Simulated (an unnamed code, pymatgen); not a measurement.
**Powder pattern of Sc3TiB**

Space group Pm-3m (no. 221), a = 4.6847 Å.

```
site  atom    x    y    z
  1a    Ti    0    0    0
  3c    Sc  1/2  1/2    0
  1b     B  1/2  1/2  1/2
```

A made-up structure: cell and coordinates come from a PBE relaxation of a made-up starting structure.

Predict the lines for X-rays of λ = 0.1173 Å, 2° to 8° (lines of intensity 1 or more), with isotropic B of 1.05 Å² (Ti), 1.09 Å² (Sc) and 1.98 Å² (B).

```
2θ (°)   d (Å)      I       hkl
 2.029  3.3126    1.1       110
 2.485  2.7047  100.0       111
 2.870  2.3423   58.1       200
 4.059  1.6563   36.8       220
 4.760  1.4125   35.5       311
 4.971  1.3523   11.5       222
 5.741  1.1712    4.7       400
 6.257  1.0747   11.2       331
 6.419  1.0475   11.4       420
 7.033  0.9563    7.4       422
 7.460  0.9016    6.4  511, 333
```

The strongest lines are 111 at 2.48°, 200 at 2.87° and 220 at 4.06°. Calculated with pymatgen: kinematic powder X-ray diffraction, neutral independent atoms without anomalous dispersion, Lorentz-polarisation factor of an unpolarised beam without monochromator.

Intensity goes as |F|² × multiplicity × Lorentz-polarisation factor, with F = Σ f exp(−B s²) × Σ exp 2πi(hx + ky + lz) over the elements, s = sin θ/λ (f in electrons):

| hkl | s (Å⁻¹) | Ti: f·T × phase sum | Sc: f·T × phase sum | B: f·T × phase sum | abs F | m | LP | I |
| --- | --- | --- | --- | --- | --- | --- | --- | --- |
| 111 | 0.185 | 15.94 × (1.00) | 15.01 × (3.00) | 2.68 × (-1.00) | 58.3 | 8 | 4250.5 | 100.0 |
| 222 | 0.370 | 10.03 × (1.00) | 9.41 × (3.00) | 1.33 × (1.00) | 39.6 | 8 | 1060.5 | 11.5 |
| 220 | 0.302 | 11.93 × (1.00) | 11.21 × (3.00) | 1.64 × (1.00) | 47.2 | 12 | 1591.7 | 36.8 |

For 111, |F| is 92 % of what all atoms in phase would give; for 222 it is 100 %.

Q: Which lines appear with neutrons of λ = 1.1545 Å (absorption by B left out) between 0° and 80°, and how strong are they (lines of intensity 1 or more; isotropic B of 0.49 Å² (Ti), 0.42 Å² (Sc) and 0.58 Å² (B))?

```csv
2θ (°),d (Å),I,hkl
14.156,4.6847,100.0,100
20.071,3.3126,24.6,110
24.646,2.7047,79.6,111
28.534,2.3423,84.4,200
31.987,2.0950,79.1,210
35.135,1.9125,16.4,211
40.794,1.6563,83.8,220
43.390,1.5616,54.5,"221, 300"
45.867,1.4814,9.9,310
48.244,1.4125,65.0,311
50.536,1.3523,37.1,222
52.755,1.2993,30.0,320
54.910,1.2520,14.2,321
59.061,1.1712,20.9,400
61.069,1.1362,45.7,"410, 322"
63.038,1.1042,8.3,"411, 330"
64.974,1.0747,38.0,331
66.880,1.0475,66.9,420
68.759,1.0223,37.0,421
70.614,0.9988,4.6,332
74.265,0.9563,56.1,422
76.065,0.9369,19.5,"430, 500"
77.851,0.9187,11.8,"431, 510"
79.625,0.9016,36.5,"511, 333"
```

The strongest lines are 100 at 14.16°, 200 at 28.53° and 220 at 40.79°. Calculated with pymatgen: kinematic powder neutron diffraction, constant wavelength, bound coherent scattering lengths of natural elements, Lorentz factor 1/(sin² θ cos θ), nuclear scattering alone.

Scattering powers: Ti Z = 22, b = -3.438 fm, Sc Z = 21, b = 12.29 fm and B Z = 5, b = 5.3 fm. Ti scatters neutrons with a negative length.

Natural B absorbs thermal neutrons strongly, which the calculation leaves out; a real measurement needs a thin or isotope-enriched sample.

What the underlying runs cost (Sc3TiB), all on 4 threads of Arm Neoverse V2, shared host:

| program | run | level | atoms | k-mesh | cutoff | wall time |
| --- | --- | --- | --- | --- | --- | --- |
| pymatgen | X-ray powder pattern | – | – | – | – | 1.2 s |
| pymatgen | neutron powder pattern | – | – | – | – | 1.2 s |
| unnamed code | cell relaxation | PBE | 5 | 6×6×6 | 420 eV | 6.1 s |

[Logs are printed without paths, hosts, clocks, repeated set-up lines and the standing remarks that a program may print on its own settings, such as how far it seeks lower states.]

[A formula made up here can match a known compound.]
